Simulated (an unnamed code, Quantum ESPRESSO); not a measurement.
# Mode couplings of MnS (Fm-3m) in a second program, part 2 of 5

Each step names its level of theory.

So far. Step 2 (Relaxing cell and atoms): The largest force is now zero by symmetry and the largest stress component 0.019 GPa. Step 3 (Second program, ground state): With these potentials, mesh and smearing the cell is at -0.03 GPa. The relaxed cell has a = 5.117 Å (conventional setting).

**4. Second program, linear response: Fermi–Dirac smearing of 0.1 eV**

Level of this step: DFT PBE, scalar-relativistic, plane waves, GBRV ultrasoft pseudopotentials (Quantum ESPRESSO).

ph.x gives each mode's frequency and linewidth; λ of a mode follows from Gaussian double-delta sums over the k mesh, here at four widths.

The input, ph.in:

```
phonons and couplings
 &inputph
    prefix='x',
    outdir='./tmp',
    tr2_ph=1.0d-15,
    fildyn='x.dyn',
    fildvscf='dvscf',
    ldisp=.true.,
    nq1=2,
    nq2=2,
    nq3=2,
    electron_phonon='simple',
    el_ph_ngauss=0,
    el_ph_sigma=0.00734986,
    el_ph_nsigma=4,
    alpha_mix(1)=0.5,
    amass(1)=54.938,
    amass(2)=32.06,
 /
```

The run is started by

```bash
$ OMP_NUM_THREADS=1 mpirun -n 4 ph.x -nk 4 -in ph.in > ph.x.log
```

The program printed:

```text
[banner, memory and clock lines left out]
Program PHONON v.7.5

     ./tmp/x.save/

     IMPORTANT: XC functional enforced from input :
     Exchange-correlation= PBE
                           (   1   4   3   4   0   0   0)
     Any further DFT definition will be discarded
     Please, verify this is what you really want

     G-vector sticks info

     Check: negative core charge=   -0.000026

     negative rho (up, down):  0.000E+00 2.039E-04
     Reading collected, re-writing distributed wavefunctions in ./tmp/

     Dynamical matrices for ( 2, 2, 2)  uniform grid of q-points
     (   3 q-points):
       N         xq(1)         xq(2)         xq(3)
       1   0.000000000   0.000000000   0.000000000
       2  -0.353553391  -0.353553391   0.353553391
       3  -0.707106781   0.000000000   0.000000000

     Number and degeneracy of irreps per q-point
       N         xq(1)         xq(2)         xq(3)   N irreps
       1   0.000000000   0.000000000   0.000000000       2
        3   3
       2  -0.353553391  -0.353553391   0.353553391       4
        1   2   1   2
       3  -0.707106781   0.000000000   0.000000000       4
        1   1   2   2

     Saving dvscf to file. Distribute only q points, not irreducible representations.

     Calculation of q =    0.0000000   0.0000000   0.0000000

     phonons and couplings

     bravais-lattice index     =            0
     lattice parameter (alat)  =       6.8377  a.u.
     unit-cell volume          =     226.0585 (a.u.)^3
     number of atoms/cell      =            2
     number of atomic types    =            2
     kinetic-energy cut-off    =      52.0000  Ry
     charge density cut-off    =     416.0000  Ry
     convergence threshold     =      1.0E-15
     beta                      =       0.5000
     number of iterations used =            4
     Exchange-correlation= PBE
                           (   1   4   3   4   0   0   0)

     celldm(1)=    6.83773  celldm(2)=    0.00000  celldm(3)=    0.00000
     celldm(4)=    0.00000  celldm(5)=    0.00000  celldm(6)=    0.00000

     crystal axes: (cart. coord. in units of alat)
               a(1) = (  0.0000  0.7071  0.7071 )
               a(2) = (  0.7071  0.0000  0.7071 )
               a(3) = (  0.7071  0.7071  0.0000 )

     reciprocal axes: (cart. coord. in units 2 pi/alat)
               b(1) = ( -0.7071  0.7071  0.7071 )
               b(2) = (  0.7071 -0.7071  0.7071 )
               b(3) = (  0.7071  0.7071 -0.7071 )

     Atoms inside the unit cell:

     Cartesian axes

     site n.  atom      mass           positions (alat units)
        1  Mn     54.9380   tau(    1) = (    0.00000    0.00000    0.00000  )
        2  S      32.0600   tau(    2) = (    0.70711    0.70711    0.70711  )

     Computing dynamical matrix for
                    q = (   0.0000000   0.0000000   0.0000000 )

     49 Sym.Ops. (with q -> -q+G )

     G cutoff =  492.6715  (  32455 G-vectors)     FFT grid: ( 45, 45, 45)
     G cutoff =  246.3358  (  11575 G-vectors)  smooth grid: ( 32, 32, 32)

     number of k points=    58  Fermi-Dirac smearing, width (Ry)=  0.0073

     PseudoPot. # 1 for Mn read from file:
     ./pseudo/Mn.upf
     Pseudo is Ultrasoft + core correction, Zval = 15.0
     Using radial grid of  859 points,  6 beta functions with:
                l(1) =   0
                l(2) =   0
                l(3) =   1
                l(4) =   1
                l(5) =   2
                l(6) =   2
     Q(r) pseudized with  8 coefficients,  rinner =    0.950   0.950   0.950
                                                       0.950   0.950

     PseudoPot. # 2 for S  read from file:
     ./pseudo/S.upf
     Pseudo is Ultrasoft + core correction, Zval =  6.0
     Using radial grid of  907 points,  6 beta functions with:
                l(1) =   0
                l(2) =   0
                l(3) =   1
                l(4) =   1
                l(5) =   2
                l(6) =   2
     Q(r) pseudized with  8 coefficients,  rinner =    1.300   1.300   1.300
                                                       1.300   1.300

     Mode symmetry, O_h (m-3m)  point group:

     Atomic displacements:
     There are    2 irreducible representations

     Representation     1      3 modes -  To be done

     Representation     2      3 modes -  To be done

     Alpha used in Ewald sum =   2.8000

     negative rho (up, down):  0.000E+00 2.039E-04

     Representation #   1 modes #   1   2   3

     Self-consistent Calculation

     Pert. #  1: Fermi energy shift (Ry) =    -2.7573E-25     5.9558E-37
     Pert. #  2: Fermi energy shift (Ry) =     6.8932E-25    -3.1347E-37
     Pert. #  3: Fermi energy shift (Ry) =    -1.1029E-24     2.5077E-37

      thresh= 1.000E-02 alpha_mix =  0.500 |ddv_scf|^2 =  5.888E-08

     Pert. #  1: Fermi energy shift (Ry) =     9.0473E-26     9.1835E-41
     Pert. #  2: Fermi energy shift (Ry) =     1.7233E-26    -4.5918E-41
     Pert. #  3: Fermi energy shift (Ry) =     5.6007E-26    -1.5306E-40

      thresh= 2.427E-05 alpha_mix =  0.500 |ddv_scf|^2 =  1.843E-09

     Pert. #  1: Fermi energy shift (Ry) =    -2.8542E-26    -4.4387E-40
     Pert. #  2: Fermi energy shift (Ry) =     1.7771E-26    -1.2245E-40
     Pert. #  3: Fermi energy shift (Ry) =    -5.3853E-27    -6.1224E-41

      thresh= 4.293E-06 alpha_mix =  0.500 |ddv_scf|^2 =  3.384E-10

     Pert. #  1: Fermi energy shift (Ry) =     2.1541E-27    -6.7920E-41
     Pert. #  2: Fermi energy shift (Ry) =     1.9387E-26    -7.7486E-41
     Pert. #  3: Fermi energy shift (Ry) =     3.0158E-26    -2.4872E-41

      thresh= 1.840E-06 alpha_mix =  0.500 |ddv_scf|^2 =  4.012E-13

     Pert. #  1: Fermi energy shift (Ry) =     1.9387E-26    -2.8699E-42
     Pert. #  2: Fermi energy shift (Ry) =    -2.5849E-26     2.1046E-41
     Pert. #  3: Fermi energy shift (Ry) =     0.0000E+00    -7.6530E-42

      thresh= 6.334E-08 alpha_mix =  0.500 |ddv_scf|^2 =  4.484E-14

     Pert. #  1: Fermi energy shift (Ry) =    -1.5079E-26    -3.5395E-41
[...]
thresh= 2.118E-08 alpha_mix =  0.500 |ddv_scf|^2 =  2.415E-15

[...]
thresh= 4.915E-09 alpha_mix =  0.500 |ddv_scf|^2 =  5.985E-16

     End of self-consistent calculation

     Convergence has been achieved

     Representation #   2 modes #   4   5   6

     Self-consistent Calculation

[...]
thresh= 1.000E-02 alpha_mix =  0.500 |ddv_scf|^2 =  1.938E-06

[...]
thresh= 1.392E-04 alpha_mix =  0.500 |ddv_scf|^2 =  6.428E-08

[...]
thresh= 2.535E-05 alpha_mix =  0.500 |ddv_scf|^2 =  1.656E-09

[...]
1.300   1.300

     atomic species   valence    mass     pseudopotential
     Mn               15.00    54.93800     Mn( 1.00)
     S                 6.00    32.06000     S ( 1.00)

     Starting magnetic structure
     atomic species   magnetization
     Mn              0.300
     S               0.027

     48 Sym. Ops., with inversion, found

   Cartesian axes

     site n.     atom                  positions (alat units)
         1        Mn     tau(   1) = (   0.0000000   0.0000000   0.0000000  )
         2        S      tau(   2) = (   0.7071068   0.7071068   0.7071068  )

     number of k points=   118  Fermi-Dirac smearing, width (Ry)=  0.0073

     Number of k-points >= 100: set verbosity='high' to print them.

     Dense  grid:    32455 G-vectors     FFT dimensions: (  45,  45,  45)

     Smooth grid:    11575 G-vectors     FFT dimensions: (  32,  32,  32)

     Check: negative core charge=   -0.000026

     The potential is recalculated from file :
     ./tmp/_ph0/x.q_3/x.save/charge-density

     negative rho (up, down):  0.000E+00 2.039E-04
     Starting wfcs are   17 atomic +    3 random wfcs

     Band Structure Calculation
     Davidson diagonalization with overlap

     ethr =  4.76E-11,  avg # of iterations = 17.2

     End of band structure calculation

     Number of k-points >= 100: set verbosity='high' to print the bands.

     the Fermi energy is    11.1027 ev

     Writing config to output data dir ./tmp/_ph0/x.q_3/x.save/ :
     XML data file

     phonons and couplings

     bravais-lattice index     =            0
     lattice parameter (alat)  =       6.8377  a.u.
     unit-cell volume          =     226.0585 (a.u.)^3
     number of atoms/cell      =            2
     number of atomic types    =            2
     kinetic-energy cut-off    =      52.0000  Ry
     charge density cut-off    =     416.0000  Ry
     convergence threshold     =      1.0E-15
     beta                      =       0.5000
     number of iterations used =            4
     Exchange-correlation= PBE
                           (   1   4   3   4   0   0   0)

     celldm(1)=    6.83773  celldm(2)=    0.00000  celldm(3)=    0.00000
     celldm(4)=    0.00000  celldm(5)=    0.00000  celldm(6)=    0.00000

     crystal axes: (cart. coord. in units of alat)
               a(1) = (  0.0000  0.7071  0.7071 )
               a(2) = (  0.7071  0.0000  0.7071 )
               a(3) = (  0.7071  0.7071  0.0000 )

     reciprocal axes: (cart. coord. in units 2 pi/alat)
               b(1) = ( -0.7071  0.7071  0.7071 )
               b(2) = (  0.7071 -0.7071  0.7071 )
               b(3) = (  0.7071  0.7071 -0.7071 )

     Atoms inside the unit cell:

     Cartesian axes

     site n.  atom      mass           positions (alat units)
        1  Mn     54.9380   tau(    1) = (    0.00000    0.00000    0.00000  )
        2  S      32.0600   tau(    2) = (    0.70711    0.70711    0.70711  )

     Computing dynamical matrix for
                    q = (  -0.7071068   0.0000000   0.0000000 )

     17 Sym.Ops. (with q -> -q+G )

     G cutoff =  492.6715  (  32455 G-vectors)     FFT grid: ( 45, 45, 45)
     G cutoff =  246.3358  (  11575 G-vectors)  smooth grid: ( 32, 32, 32)

     number of k points=   236  Fermi-Dirac smearing, width (Ry)=  0.0073

     PseudoPot. # 1 for Mn read from file:
     ./pseudo/Mn.upf
     Pseudo is Ultrasoft + core correction, Zval = 15.0
     Using radial grid of  859 points,  6 beta functions with:
[...]
l(5) =   2
                l(6) =   2
     Q(r) pseudized with  8 coefficients,  rinner =    0.950   0.950   0.950
                                                       0.950   0.950

     PseudoPot. # 2 for S  read from file:
     ./pseudo/S.upf
     Pseudo is Ultrasoft + core correction, Zval =  6.0
     Using radial grid of  907 points,  6 beta functions with:
                l(1) =   0
                l(2) =   0
                l(3) =   1
                l(4) =   1
                l(5) =   2
                l(6) =   2
     Q(r) pseudized with  8 coefficients,  rinner =    1.300   1.300   1.300
                                                       1.300   1.300

     Mode symmetry, D_4h(4/mmm) point group:

     Atomic displacements:
     There are    4 irreducible representations

     Representation     1      1 modes -  To be done

     Representation     2      1 modes -  To be done

     Representation     3      2 modes -  To be done

     Representation     4      2 modes -  To be done

     Alpha used in Ewald sum =   2.8000

     negative rho (up, down):  0.000E+00 2.039E-04

     Representation #   1 mode #   1

     Self-consistent Calculation

[...]
End of self-consistent calculation

     Convergence has been achieved

     Representation #   2 mode #   2

     Self-consistent Calculation

[...]
End of self-consistent calculation

     Convergence has been achieved

     Representation #   3 modes #   3   4

     Self-consistent Calculation

[...]
End of self-consistent calculation

     Convergence has been achieved

     Representation #   4 modes #   5   6

     Self-consistent Calculation

      thresh= 1.000E-02 alpha_mix =  0.500 |ddv_scf|^2 =  7.131E-06

      thresh= 2.670E-04 alpha_mix =  0.500 |ddv_scf|^2 =  1.564E-07

      thresh= 3.955E-05 alpha_mix =  0.500 |ddv_scf|^2 =  1.068E-08

      thresh= 1.034E-05 alpha_mix =  0.500 |ddv_scf|^2 =  5.400E-10

      thresh= 2.324E-06 alpha_mix =  0.500 |ddv_scf|^2 =  2.246E-12

      thresh= 1.499E-07 alpha_mix =  0.500 |ddv_scf|^2 =  1.320E-13

      thresh= 3.633E-08 alpha_mix =  0.500 |ddv_scf|^2 =  9.562E-15

      thresh= 9.779E-09 alpha_mix =  0.500 |ddv_scf|^2 =  5.203E-16

     End of self-consistent calculation

     Convergence has been achieved

     Number of q in the star =    3
     List of q in the star:
          1  -0.707106781   0.000000000   0.000000000
          2   0.000000000   0.000000000  -0.707106781
          3   0.000000000  -0.707106781   0.000000000

     Diagonalizing the dynamical matrix

     q = (   -0.707106781   0.000000000   0.000000000 )

 **************************************************************************
     freq (    1) =       2.903344 [THz] =      96.845132 [cm-1]
     freq (    2) =       2.903344 [THz] =      96.845132 [cm-1]
     freq (    3) =       3.672243 [THz] =     122.492835 [cm-1]
     freq (    4) =       7.172988 [THz] =     239.265112 [cm-1]
     freq (    5) =       7.172988 [THz] =     239.265112 [cm-1]
     freq (    6) =       8.228795 [THz] =     274.483054 [cm-1]
 **************************************************************************

     Mode symmetry, D_4h(4/mmm) point group:

     freq (   1-   2) =         96.8  [cm-1]   --> E_u  X_5' M_5'
     freq (   3-   3) =        122.5  [cm-1]   --> A_2u X_4' M_4'
     freq (   4-   5) =        239.3  [cm-1]   --> E_u  X_5' M_5'
     freq (   6-   6) =        274.5  [cm-1]   --> A_2u X_4' M_4'

     Gaussian Broadening:   0.007 Ry, ngauss=   0
     DOS =  5.080431 states/spin/Ry/Unit Cell at Ef= 11.083663 eV
     double delta at Ef =287.856848
[...]
Gaussian Broadening:   0.015 Ry, ngauss=   0
     DOS =  5.619284 states/spin/Ry/Unit Cell at Ef= 11.100333 eV
     double delta at Ef =195.920753
[...]
Gaussian Broadening:   0.022 Ry, ngauss=   0
     DOS =  6.309475 states/spin/Ry/Unit Cell at Ef= 11.107910 eV
     double delta at Ef =182.977454
[...]
lambda(    5)=  0.0495   gamma=   15.33 GHz
     lambda(    6)=  0.0344   gamma=   14.03 GHz

     Gaussian Broadening:   0.029 Ry, ngauss=   0
     DOS =  6.654411 states/spin/Ry/Unit Cell at Ef= 11.105160 eV
     double delta at Ef =167.743057
     lambda(    1)=  0.1354   gamma=    7.25 GHz
     lambda(    2)=  0.1354   gamma=    7.25 GHz
     lambda(    3)=  0.2031   gamma=   17.40 GHz
     lambda(    4)=  0.0448   gamma=   14.65 GHz
     lambda(    5)=  0.0448   gamma=   14.65 GHz
     lambda(    6)=  0.0303   gamma=   13.05 GHz
```

This step gave:

```
highest frequency, solved or plainly interpolated : 274.5 cm⁻¹
omega log against width                           : 19.42, 16.22, 16.4, 16.92 meV, at widths 0.1 to 0.4 eV
```

As ph.x prints them, no sum rule imposed; at the zone centre the sum is no linewidth. Double-delta sums:

| q1 | q2 | q3 | star | mode | omega (meV) | lambda_q, sigma 0.1 eV | lambda_q, sigma 0.2 eV | lambda_q, sigma 0.3 eV | lambda_q, sigma 0.4 eV | half width at sigma 0.2 (meV) |
| --- | --- | --- | --- | --- | --- | --- | --- | --- | --- | --- |
| 0 | 0 | 0 | 1 | 1 | 1.434 | 0 | 0 | 0 | 0 | 4.14e-5 |
| 0 | 0 | 0 | 1 | 2 | 1.434 | 0 | 0 | 0 | 0 | 4.14e-5 |
| 0 | 0 | 0 | 1 | 3 | 1.434 | 0 | 0 | 0 | 0 | 4.14e-5 |
| 0 | 0 | 0 | 1 | 4 | 26.64 | 0.005 | 0.0088 | 0.0065 | 0.0096 | 0.008106 |
| 0 | 0 | 0 | 1 | 5 | 26.64 | 0.005 | 0.0088 | 0.0065 | 0.0096 | 0.008106 |
| 0 | 0 | 0 | 1 | 6 | 26.64 | 0.005 | 0.0088 | 0.0065 | 0.0096 | 0.008106 |
| 0 | 0 | 0.5 | 4 | 1 | 17.06 | 0 | 0.0032 | 0.0106 | 0.0155 | 0.001199 |
| 0 | 0 | 0.5 | 4 | 2 | 17.06 | 0 | 0.0032 | 0.0106 | 0.0155 | 0.001199 |
| 0 | 0 | 0.5 | 4 | 3 | 20.46 | 0 | 0.0059 | 0.0206 | 0.0331 | 0.003184 |
| 0 | 0 | 0.5 | 4 | 4 | 20.46 | 0 | 0.0059 | 0.0206 | 0.0331 | 0.003184 |
| 0 | 0 | 0.5 | 4 | 5 | 26.03 | 0 | 0.0071 | 0.0273 | 0.0388 | 0.006204 |
| 0 | 0 | 0.5 | 4 | 6 | 33.48 | 0 | 9.00e-4 | 0.0028 | 0.0043 | 0.001323 |
| 0 | 0.5 | 0.5 | 3 | 1 | 12.01 | 0.1114 | 0.1638 | 0.1556 | 0.1354 | 0.03065 |
| 0 | 0.5 | 0.5 | 3 | 2 | 12.01 | 0.1114 | 0.1638 | 0.1556 | 0.1354 | 0.03065 |
| 0 | 0.5 | 0.5 | 3 | 3 | 15.19 | 0.1704 | 0.2951 | 0.2523 | 0.2031 | 0.0883 |
| 0 | 0.5 | 0.5 | 3 | 4 | 29.67 | 0.1634 | 0.0676 | 0.0495 | 0.0448 | 0.07721 |
| 0 | 0.5 | 0.5 | 3 | 5 | 29.67 | 0.1634 | 0.0676 | 0.0495 | 0.0448 | 0.07721 |
| 0 | 0.5 | 0.5 | 3 | 6 | 34.03 | 0.019 | 0.0362 | 0.0344 | 0.0303 | 0.05438 |

Mean over the q mesh without its centre; few wavevectors enter, so none of the widths can be taken as converged. Coupling constant λ, lambda against Gaussian width:

| Gaussian width (eV) | coupling constant λ, lambda |
| --- | --- |
| 0.100 | 0.317 |
| 0.200 | 0.355 |
| 0.300 | 0.351 |
| 0.400 | 0.335 |

λ runs from 0.317 at 0.1 eV to 0.335 at 0.4 eV.

(Part 2 of 5 ends here.)

[Logs are printed without paths, hosts, clocks, repeated set-up lines and the standing remarks that a program may print on its own settings, such as how far it seeks lower states.]

[Hosts, paths, dates, database ids (printed as entryN), source tags and the programs' standing remarks are cut or masked in the printed files.]
